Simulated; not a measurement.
# Simulated STM of Ta(110)-(2x1) missing row

What would an STM show on Ta(110)-(2x1) missing row at several biases?

Main program and level: unnamed code; plane-wave DFT, PBE, built-in PAW, in the first sound run; inputs show where later runs differ.

**1. Starting point**

The cell holds 7 atoms: 7 Ta. Its edges and angles: a = 5.733 Å, b = 2.867 Å, c = 24.022 Å, α = 90.0°, β = 90.0°, γ = 70.5°. Vacuum lies along c.

**2. Relaxation**

The structure is relaxed first, because levels and dipoles at a surface follow the positions of the outer atoms.

Input file input.yaml:

```yaml
crystal:
  lattice:
    - [5.7330881731, 0.0, 0.0]
    - [0.9555146955, 2.7026036829, 0.0]
    - [0.0, 0.0, 24.0215703372]
  atoms:
    - { symbol: Ta, position: [0.0, 0.0, 0.3538486402] }
    - { symbol: Ta, position: [0.5, 0.0, 0.3538486402] }
    - { symbol: Ta, position: [0.25, 0.5, 0.4512828801] }
    - { symbol: Ta, position: [0.75, 0.5, 0.4512828801] }
    - { symbol: Ta, position: [0.0, 0.0, 0.5487171199] }
    - { symbol: Ta, position: [0.5, 0.0, 0.5487171199] }
    - { symbol: Ta, position: [0.25, 0.5, 0.6461513598] }
kpoints:
  mp_grid: { grid: [5, 10, 1] }
hamiltonian:
  xc: pbe
scf:
  occupations: { method: fermi_dirac, width: 0.1 }
  convergence: { dr2_threshold: 1.0e-08 }
efield:
  axis: 3
  dipole_correction: true
  ramp_position: 0.97
  ramp_width: 0.06
relax:
  f_tol: 0.015
  max_steps: 90
  constraints: [{ sites: [0, 1, 2, 3] }]
output:
  write_potential: true
  write_density: true
  volumetric_format: npy
```

Started as:

```bash
> dft run input.yaml --threads 4 --pin off --max-ram 6144MiB --backend cpu --events-out ev --progress --plain --runs-dir out
```

Numbers of over 12 decimals in the logs are rounded to 6 here.

What it wrote:

```text
Engine: dft, x86_64-unknown-linux-gnu
Pseudopotentials: kind: paw
Pseudopotential: Ta, paw, valence charge 13, recommended cutoff 420 eV (normal), Ta.paw
Functional definition: PBE
  parameter kappa = 0.804
  parameter beta = 0.066725
  exchange = pbe_x(kappa = kappa, mu = beta*pi^2/3)
  correlation = pbe_c(beta = beta)
Crystal: 7 atoms, lattice volume = 372.197 Å³
Basis set: ecut = 420 eV, 7281 PW (Γ), exchange–correlation on 80×40×324 points (8 copies of the dense FFT grid, shifted against one another)
Bands: 55, of which v1, the nominal top of the filled ones, is band 46 counted from 1 (45 counted from 0)
Symmetry: 2 space group operations
Space group: P2 (ITA 3), of the structure as read, at distance tolerance 7.2e-5 Å
k-points: 26 of 50
Non-local potential: Ta, projectors of the file, l = 0: 3, l = 1: 2, l = 2: 2, l = 3: 1
PAW form: soft (Blöchl's): semilocal exchange-correlation on the pseudo side does not see the compensation charge
PAW one-centre angular grid: Ta, 590 points (default); XC on 64 Gauss nodes
Initial density: superposition of atomic densities (neutral atoms: chi_scale 0, normalization atom), corrected by the library's trained network
Initial wavefunctions: pseudopotential atomic-orbital guess
Functional: x = pbe(κ = 0.804, μ = 0.219515), c = pbe(β = 0.066725)
SCF iter   1: F=—  HF=-69519.803678 eV  |F-HF|=—  |Δ(HF+E_count)|=         —  Δρ=4.62e-3  dr2=1.00e0  ethr=1.77e-3  p=0.089 e·Å  D=4.33e-2 V/Å  ΔV_dip=-1.04 eV  dr2_dipole=4.39e-1  V_vac-E_F(+/−)=3.92/4.96 eV  ⟨swp⟩=10.1  Hψ=7058  notcnv=0
efield: sawtooth ramp at fractional position 0.9700 (set: `efield.ramp_position`, or a place that a band, a saddle search or an elastic batch's reference lends), width 0.0600; the density the first Hamiltonian is built on has a dipole p = 0.089 e·Å; the dipole correction subtracts the counter field D = 4.33e-2 V/Å, which shifts the + side's vacuum level by -1.04 eV against the − side's; the planar-averaged density in the ramp window peaks in size at 2.3e-5 e/Å³
preconditioner: auto → LDOS  [metal: Δε(μ)=0.021 eV  Ē_g=3.365 eV  σ=0.100 eV  W_gap=0.05  n_scr=42 (ndim 8)  ℏωp=11.4 eV  f_vac=0.550  D(μ)=10.27/eV (n_scr^D=48)  β→1.0]
SCF iter   2: F=—  HF=-69519.780691 eV  |F-HF|=—  |Δ(HF+E_count)|=   2.30e-2  Δρ=1.57e-3  dr2=1.62e-2  ethr=1.10e-3  p=0.086 e·Å  D=4.16e-2 V/Å  ΔV_dip=-1.00 eV  dr2_dipole=1.79e-4  V_vac-E_F(+/−)=3.81/4.81 eV  ⟨swp⟩=2.2  Hψ=1792  notcnv=0
SCF iter   3: F=—  HF=-69519.781902 eV  |F-HF|=—  |Δ(HF+E_count)|=   1.21e-3  Δρ=7.92e-4  dr2=1.28e-2  ethr=1.78e-5  p=0.094 e·Å  D=4.56e-2 V/Å  ΔV_dip=-1.10 eV  dr2_dipole=4.44e-3  V_vac-E_F(+/−)=3.72/4.81 eV  ⟨swp⟩=2.5  Hψ=2648  notcnv=0
SCF iter   4: F=—  HF=-69519.781175 eV  |F-HF|=—  |Δ(HF+E_count)|=   7.27e-4  Δρ=2.22e-4  dr2=6.69e-4  ethr=1.41e-5  p=0.093 e·Å  D=4.51e-2 V/Å  ΔV_dip=-1.08 eV  dr2_dipole=2.00e-7  V_vac-E_F(+/−)=3.73/4.81 eV  ⟨swp⟩=2.0  Hψ=2049  notcnv=0
SCF iter   5: F=—  HF=-69519.781126 eV  |F-HF|=—  |Δ(HF+E_count)|=   4.84e-5  Δρ=7.25e-5  dr2=8.28e-5  ethr=7.35e-7  p=0.094 e·Å  D=4.57e-2 V/Å  ΔV_dip=-1.10 eV  dr2_dipole=8.45e-6  V_vac-E_F(+/−)=3.71/4.81 eV  ⟨swp⟩=2.9  Hψ=2581  notcnv=0
SCF iter   6: F=—  HF=-69519.781126 eV  |F-HF|=—  |Δ(HF+E_count)|=   1.33e-7  Δρ=2.08e-5  dr2=6.66e-6  ethr=9.10e-8  p=0.094 e·Å  D=4.59e-2 V/Å  ΔV_dip=-1.10 eV  dr2_dipole=4.48e-7  V_vac-E_F(+/−)=3.71/4.81 eV  ⟨swp⟩=2.0  Hψ=1923  notcnv=0
SCF iter   7: F=—  HF=-69519.781163 eV  |F-HF|=—  |Δ(HF+E_count)|=   3.72e-5  Δρ=6.62e-6  dr2=3.91e-7  ethr=7.32e-9  p=0.095 e·Å  D=4.60e-2 V/Å  ΔV_dip=-1.10 eV  dr2_dipole=5.70e-8  V_vac-E_F(+/−)=3.70/4.81 eV  ⟨swp⟩=2.2  Hψ=1987  notcnv=0
SCF iter   8: F=—  HF=-69519.781163 eV  |F-HF|=—  |Δ(HF+E_count)|=   1.63e-7  Δρ=2.16e-6  dr2=2.73e-8  ethr=4.30e-10  p=0.095 e·Å  D=4.60e-2 V/Å  ΔV_dip=-1.11 eV  dr2_dipole=2.52e-9  V_vac-E_F(+/−)=3.70/4.81 eV  ⟨swp⟩=3.4  Hψ=3057  notcnv=0
SCF iter   9: F=-69519.781163 eV  HF=-69519.781163 eV  |F-HF|=2.33e-9  |Δ(HF+E_count)|=   8.19e-8  Δρ=6.43e-7  dr2=4.54e-9  ethr=1.10e-11  p=0.095 e·Å  D=4.60e-2 V/Å  ΔV_dip=-1.11 eV  dr2_dipole=6.33e-10  V_vac-E_F(+/−)=3.70/4.81 eV  ⟨swp⟩=11.2  Hψ=10698  notcnv=0
SCF 1 converged in 9 iterations: F = -69519.781163 eV  dr2 = 4.54e-9
  greatest PAW one-centre occupation: 0.999 electrons in one spin orbital (limit 2), on the Ta atom at site 2 (counted from 0), in its partial waves of l = 0
relax step   1: F+E_penalty+E_count = -69519.78116339 eV  Δ(F+E_penalty+E_count) = +0.000e0 eV  max|allowed force component| = 1.889e0 eV/Å  Δτ_max = 0.0000 Å  (9 SCF iters, accepted)
Initial density: handed on by an earlier stage of this run
Initial wavefunctions: those handed on with the density
iter 1 solved again at ethr=2.05e-3 eV; its pass at ethr=3.10e-3 eV (dr2=1.86e0 eV) is discarded
SCF iter   1: F=—  HF=-69520.267295 eV  |F-HF|=—  |Δ(HF+E_count)|=         —  Δρ=9.97e-3  dr2=2.33e0  ethr=2.05e-3  p=0.095 e·Å  D=4.60e-2 V/Å  ΔV_dip=-1.11 eV  dr2_dipole=3.63e-1  V_vac-E_F(+/−)=3.74/4.85 eV  ⟨swp⟩=1.1  Hψ=4972  notcnv=0
efield: sawtooth ramp at fractional position 0.9700 (set: `efield.ramp_position`, or a place that a band, a saddle search or an elastic batch's reference lends), width 0.0600; the density the first Hamiltonian is built on has a dipole p = 0.095 e·Å; the dipole correction subtracts the counter field D = 4.60e-2 V/Å, which shifts the + side's vacuum level by -1.11 eV against the − side's; the planar-averaged density in the ramp window peaks in size at 8.3e-6 e/Å³
preconditioner: auto → LDOS  [metal: Δε(μ)=0.012 eV  Ē_g=3.466 eV  σ=0.100 eV  W_gap=0.03  n_scr=42 (ndim 8)  ℏωp=11.4 eV  f_vac=0.559  D(μ)=9.66/eV (n_scr^D=42)  β→1.0]
SCF iter   2: F=—  HF=-69520.171981 eV  |F-HF|=—  |Δ(HF+E_count)|=   9.53e-2  Δρ=6.22e-3  dr2=4.28e-1  ethr=2.05e-3  p=0.113 e·Å  D=5.48e-2 V/Å  ΔV_dip=-1.32 eV  dr2_dipole=1.95e-2  V_vac-E_F(+/−)=3.49/4.80 eV  ⟨swp⟩=3.7  Hψ=2289  notcnv=0
SCF iter   3: F=—  HF=-69520.121426 eV  |F-HF|=—  |Δ(HF+E_count)|=   5.06e-2  Δρ=2.21e-3  dr2=7.18e-2  ethr=4.70e-4  p=0.095 e·Å  D=4.63e-2 V/Å  ΔV_dip=-1.11 eV  dr2_dipole=1.68e-3  V_vac-E_F(+/−)=3.70/4.81 eV  ⟨swp⟩=3.3  Hψ=3118  notcnv=0
SCF iter   4: F=—  HF=-69520.110231 eV  |F-HF|=—  |Δ(HF+E_count)|=   1.12e-2  Δρ=5.06e-4  dr2=4.42e-3  ethr=7.89e-5  p=0.095 e·Å  D=4.62e-2 V/Å  ΔV_dip=-1.11 eV  dr2_dipole=9.03e-4  V_vac-E_F(+/−)=3.69/4.80 eV  ⟨swp⟩=2.1  Hψ=2085  notcnv=0
[...]
SCF iter   7: F=—  HF=-69520.147962 eV  |F-HF|=—  |Δ(HF+E_count)|=   3.76e-6  Δρ=2.95e-5  dr2=7.62e-6  ethr=6.28e-8  p=0.091 e·Å  D=4.43e-2 V/Å  ΔV_dip=-1.06 eV  dr2_dipole=6.27e-8  V_vac-E_F(+/−)=3.75/4.82 eV  ⟨swp⟩=2.4  Hψ=2340  notcnv=0
SCF iter   8: F=—  HF=-69520.147998 eV  |F-HF|=—  |Δ(HF+E_count)|=   3.56e-5  Δρ=7.30e-6  dr2=2.01e-7  ethr=8.38e-9  p=0.091 e·Å  D=4.42e-2 V/Å  ΔV_dip=-1.06 eV  dr2_dipole=2.64e-9  V_vac-E_F(+/−)=3.76/4.82 eV  ⟨swp⟩=2.6  Hψ=2572  notcnv=0
SCF iter   9: F=—  HF=-69520.147998 eV  |F-HF|=—  |Δ(HF+E_count)|=   4.74e-7  Δρ=2.83e-6  dr2=5.78e-8  ethr=2.21e-10  p=0.091 e·Å  D=4.41e-2 V/Å  ΔV_dip=-1.06 eV  dr2_dipole=7.65e-10  V_vac-E_F(+/−)=3.76/4.82 eV  ⟨swp⟩=2.5  Hψ=2704  notcnv=0
SCF iter  10: F=-69520.147999 eV  HF=-69520.147999 eV  |F-HF|=2.26e-8  |Δ(HF+E_count)|=   1.11e-7  Δρ=9.67e-7  dr2=7.36e-9  ethr=1.10e-11  p=0.091 e·Å  D=4.41e-2 V/Å  ΔV_dip=-1.06 eV  dr2_dipole=6.58e-10  V_vac-E_F(+/−)=3.76/4.82 eV  ⟨swp⟩=9.5  Hψ=11565  notcnv=0
SCF 3 converged in 10 iterations: F = -69520.147999 eV  dr2 = 7.36e-9
relax step   3: F+E_penalty+E_count = -69520.14799856 eV  Δ(F+E_penalty+E_count) = -3.760e-2 eV  max|allowed force component| = 2.661e-1 eV/Å  Δτ_max = 0.1950 Å  (10 SCF iters, accepted)
[...]
relax step   4: F+E_penalty+E_count = -69520.17223105 eV  Δ(F+E_penalty+E_count) = -2.423e-2 eV  max|allowed force component| = 7.708e-2 eV/Å  Δτ_max = 0.0591 Å  (9 SCF iters, accepted)
[...]
relax step   5: F+E_penalty+E_count = -69520.17233950 eV  Δ(F+E_penalty+E_count) = -1.084e-4 eV  max|allowed force component| = 7.938e-2 eV/Å  Δτ_max = 0.0171 Å  (8 SCF iters, accepted)
SCF iter   1: F=—  HF=-69520.173119 eV  |F-HF|=—  |Δ(HF+E_count)|=         —  Δρ=3.67e-4  dr2=2.19e-3  ethr=2.31e-5  p=0.091 e·Å  D=4.43e-2 V/Å  ΔV_dip=-1.06 eV  dr2_dipole=1.55e-4  V_vac-E_F(+/−)=3.75/4.81 eV  ⟨swp⟩=2.0  Hψ=2218  notcnv=0
efield: sawtooth ramp at fractional position 0.9700 (set: `efield.ramp_position`, or a place that a band, a saddle search or an elastic batch's reference lends), width 0.0600; the density the first Hamiltonian is built on has a dipole p = 0.091 e·Å; the dipole correction subtracts the counter field D = 4.43e-2 V/Å, which shifts the + side's vacuum level by -1.06 eV against the − side's; the planar-averaged density in the ramp window peaks in size at 6.2e-6 e/Å³
preconditioner: auto → LDOS  [metal: Δε(μ)=0.025 eV  Ē_g=3.481 eV  σ=0.100 eV  W_gap=0.06  n_scr=42 (ndim 8)  ℏωp=11.4 eV  f_vac=0.563  D(μ)=9.44/eV (n_scr^D=42)  β→1.0]
SCF iter   2: F=—  HF=-69520.172944 eV  |F-HF|=—  |Δ(HF+E_count)|=   1.75e-4  Δρ=2.75e-4  dr2=8.73e-4  ethr=2.40e-6  p=0.092 e·Å  D=4.46e-2 V/Å  ΔV_dip=-1.07 eV  dr2_dipole=1.61e-5  V_vac-E_F(+/−)=3.74/4.81 eV  ⟨swp⟩=2.1  Hψ=2343  notcnv=0
SCF iter   3: F=—  HF=-69520.172881 eV  |F-HF|=—  |Δ(HF+E_count)|=   6.26e-5  Δρ=6.61e-5  dr2=5.53e-5  ethr=9.60e-7  p=0.091 e·Å  D=4.44e-2 V/Å  ΔV_dip=-1.07 eV  dr2_dipole=1.15e-6  V_vac-E_F(+/−)=3.74/4.81 eV  ⟨swp⟩=2.6  Hψ=2428  notcnv=0
SCF iter   4: F=—  HF=-69520.172874 eV  |F-HF|=—  |Δ(HF+E_count)|=   7.77e-6  Δρ=1.84e-5  dr2=1.54e-6  ethr=6.07e-8  p=0.091 e·Å  D=4.44e-2 V/Å  ΔV_dip=-1.07 eV  dr2_dipole=5.36e-8  V_vac-E_F(+/−)=3.74/4.81 eV  ⟨swp⟩=2.9  Hψ=2260  notcnv=0
SCF iter   5: F=—  HF=-69520.172908 eV  |F-HF|=—  |Δ(HF+E_count)|=   3.43e-5  Δρ=6.20e-6  dr2=2.86e-7  ethr=1.69e-9  p=0.091 e·Å  D=4.44e-2 V/Å  ΔV_dip=-1.07 eV  dr2_dipole=2.60e-8  V_vac-E_F(+/−)=3.74/4.81 eV  ⟨swp⟩=2.3  Hψ=2415  notcnv=0
SCF iter   6: F=—  HF=-69520.172908 eV  |F-HF|=—  |Δ(HF+E_count)|=   2.51e-7  Δρ=2.00e-6  dr2=3.97e-8  ethr=3.14e-10  p=0.091 e·Å  D=4.44e-2 V/Å  ΔV_dip=-1.07 eV  dr2_dipole=7.16e-9  V_vac-E_F(+/−)=3.74/4.81 eV  ⟨swp⟩=2.3  Hψ=2308  notcnv=0
SCF iter   7: F=-69520.172908 eV  HF=-69520.172908 eV  |F-HF|=3.57e-9  |Δ(HF+E_count)|=   5.89e-8  Δρ=5.18e-7  dr2=2.40e-9  ethr=1.10e-11  p=0.091 e·Å  D=4.44e-2 V/Å  ΔV_dip=-1.07 eV  dr2_dipole=3.29e-12  V_vac-E_F(+/−)=3.74/4.81 eV  ⟨swp⟩=11.0  Hψ=10761  notcnv=0
SCF 6 converged in 7 iterations: F = -69520.172908 eV  dr2 = 2.40e-9
relax step   6: F+E_penalty+E_count = -69520.17290838 eV  Δ(F+E_penalty+E_count) = -5.689e-4 eV  max|allowed force component| = 9.262e-3 eV/Å  Δτ_max = 0.0065 Å  (7 SCF iters, accepted)
NSCF: frozen V_eff on 26 k-points
the band table was solved once a step of the walk had ended and its energy, with any forces and stress, was formed, with the checks that follow a solve (6990 applications of the Hamiltonian). They found nothing against the state; the energy, forces and stress were not computed again (output.eigenvalues in the input reference)
WARN: The output density's exchange-correlation potential varies sharply where the density is thin. Do not read a vacuum level from v_tot or v_xc, or from such a field of the output density. On a cell that repeats whose density bears no net charge and no dipole along the vacuum's axis use v_es (v_loc + v_h of the components); under efield.dipole_correction with no amplitude use v_es + v_field, which holds any externa [...]
SCF converged after 7 iterations
Free energy (F): -69520.172908 eV
Harris-Foulkes:  -69520.172908 eV  (|F-HF|=3.57e-9)
Internal energy: -69519.860680 eV  (E = F + TS)
E sigma→0 (E₀):  -69520.016794 eV
Entropy (-TS):   -0.312229 eV (-44.604 meV/atom)
Fermi energy:    3.687398 eV
Dipole field:    D = 0.044357 V/Å  (p = 0.091237 e·Å, saw-weighted, corrected)
Work function:   Φ+ = 3.7442 eV   Φ− = 4.8097 eV
Levels:          The Fermi level and band energies are counted from a zero that moves with the ramp; work functions are not
--- Per-component energies (eV) ---
  E_band       = -2099.763427
  E_kinetic    = 2549.413338
  E_local      = -88146.905527  (includes V_loc(G=0)·N_el)
  E_nonlocal   = 105.378493
  E_hartree    = 42798.072286
  E_xc         = -1521.063444
  E_vxc        = -1417.422965  (∫ρ·V_xc dr)
  E_paw        = -58775.178328  (= ΣΔE_a)
  E_vpaw       = -788.565359  (= ΣTr[D̂ρ^β])
  E_aug_tail   = 0.001018  (compensation charges beyond the density's cutoff)
  E_efield     = 0.002023  (sawtooth field / dipole correction)
  E_vefield    = 2.192837  (∫n·V_field dr)
  E_ewald      = 33470.419462
  E_smearing   = -0.312229  (= −TS)
  E_closure    = 0.000000  (closes the sum)
  Σ components = -69520.172908   (vs F -69520.172908, Δ=0.00e0)
--- Forces (eV/Å), atoms counted from 1 ---
  atom   1  Ta     0.05812440    -0.03261286     0.51621239
  atom   2  Ta    -0.05812440     0.03261286     0.51621239
  atom   3  Ta     0.00000000     0.00000000    -0.69618010
  atom   4  Ta     0.00000000     0.00000000    -0.33330318
  atom   5  Ta     0.00926213    -0.00273596     0.00001158
  atom   6  Ta    -0.00926213     0.00273596     0.00001158
  atom   7  Ta     0.00000000     0.00000000    -0.00296950
  max |Σ_I F_I| component: 4.85e-6 eV/Å
--- Band table (eV; the first three rows and the last of 26) ---
  k-point 0: bands = [... 42 lower, 3.3110, 3.4959, 3.8751, 3.9333, 4.0658, 4.3424, 4.8023, 5.1855, ... 5 higher]
  k-point 1: bands = [... 42 lower, 3.2616, 3.4802, 3.6609, 3.9091, 3.9577, 4.2172, 4.2939, 4.9189, ... 5 higher]
  k-point 2: bands = [... 42 lower, 3.0313, 3.3333, 3.3846, 3.4821, 3.5821, 3.8033, 4.2073, 4.4964, ... 5 higher]
  k-point 25: bands = [... 42 lower, 3.0453, 3.1615, 3.2350, 3.3269, 3.5376, 3.6780, 3.9164, 4.5722, ... 5 higher]
--- Relaxed structure (6 steps of the walk, 6 accepted, 0 SCFs on fresh bases) ---
  F+E_penalty+E_count = -69520.17290838 eV   max|allowed force component| = 9.262e-3 eV/Å
  atoms:
    - { symbol: Ta, position: [0.0, 0.0, 0.3538486402] }
    - { symbol: Ta, position: [0.5, 0.0, 0.3538486402] }
    - { symbol: Ta, position: [0.25, 0.5, 0.4512828801] }
    - { symbol: Ta, position: [0.75, 0.5, 0.4512828801] }
    - { symbol: Ta, position: [-0.00572662, 0.045913, 0.549459] }
    - { symbol: Ta, position: [0.505727, -0.045913, 0.549459] }
    - { symbol: Ta, position: [0.25, 0.5, 0.632804] }
```

Run time: 20 s. Hardware: 4 threads of AMD EPYC 9R45, shared host; peak memory 1 GiB; 75 s of CPU time.

The steps of the relaxation:

```csv
step,energy less that of the first step (eV),largest force component (eV/Å)
1,0.0000,1.8893
2,-0.3292,0.3969
3,-0.3668,0.2661
4,-0.3911,0.0771
5,-0.3912,0.0794
6,-0.3917,0.0093
```

The run keeps the 2 symmetry operations that it works with, so distortions that break them were not tested.

The atoms that moved most (Å):

```csv
atom,dx,dy,dz,length
Ta7,0.000,0.000,-0.321,0.321
Ta6,-0.011,-0.124,0.018,0.126
Ta5,0.011,0.124,0.018,0.126
```

Numbers from this step:

```yaml
energy_at_zero_smearing: -69520.0168 eV
work_function_upper_face: 3.744 eV
work_function_lower_face: 4.810 eV
dipole_along_the_normal: 0.09124 e·Å
step_between_the_vacuum_levels: -1.066 eV
```

The relaxation took 6 steps and lowered the energy by 0.39 eV; the largest force on the free atoms ends at 0.0093 eV/Å.

The work function of the upper face is 3.74 eV.

[end of part 1 of 4]

[Logs are printed without paths, hosts, clocks, repeated set-up lines and the standing remarks that a program may print on its own settings, such as how far it seeks lower states.]

[Hosts, paths, dates, database ids (printed as entryN), source tags and the programs' standing remarks are cut or masked in the printed files.]
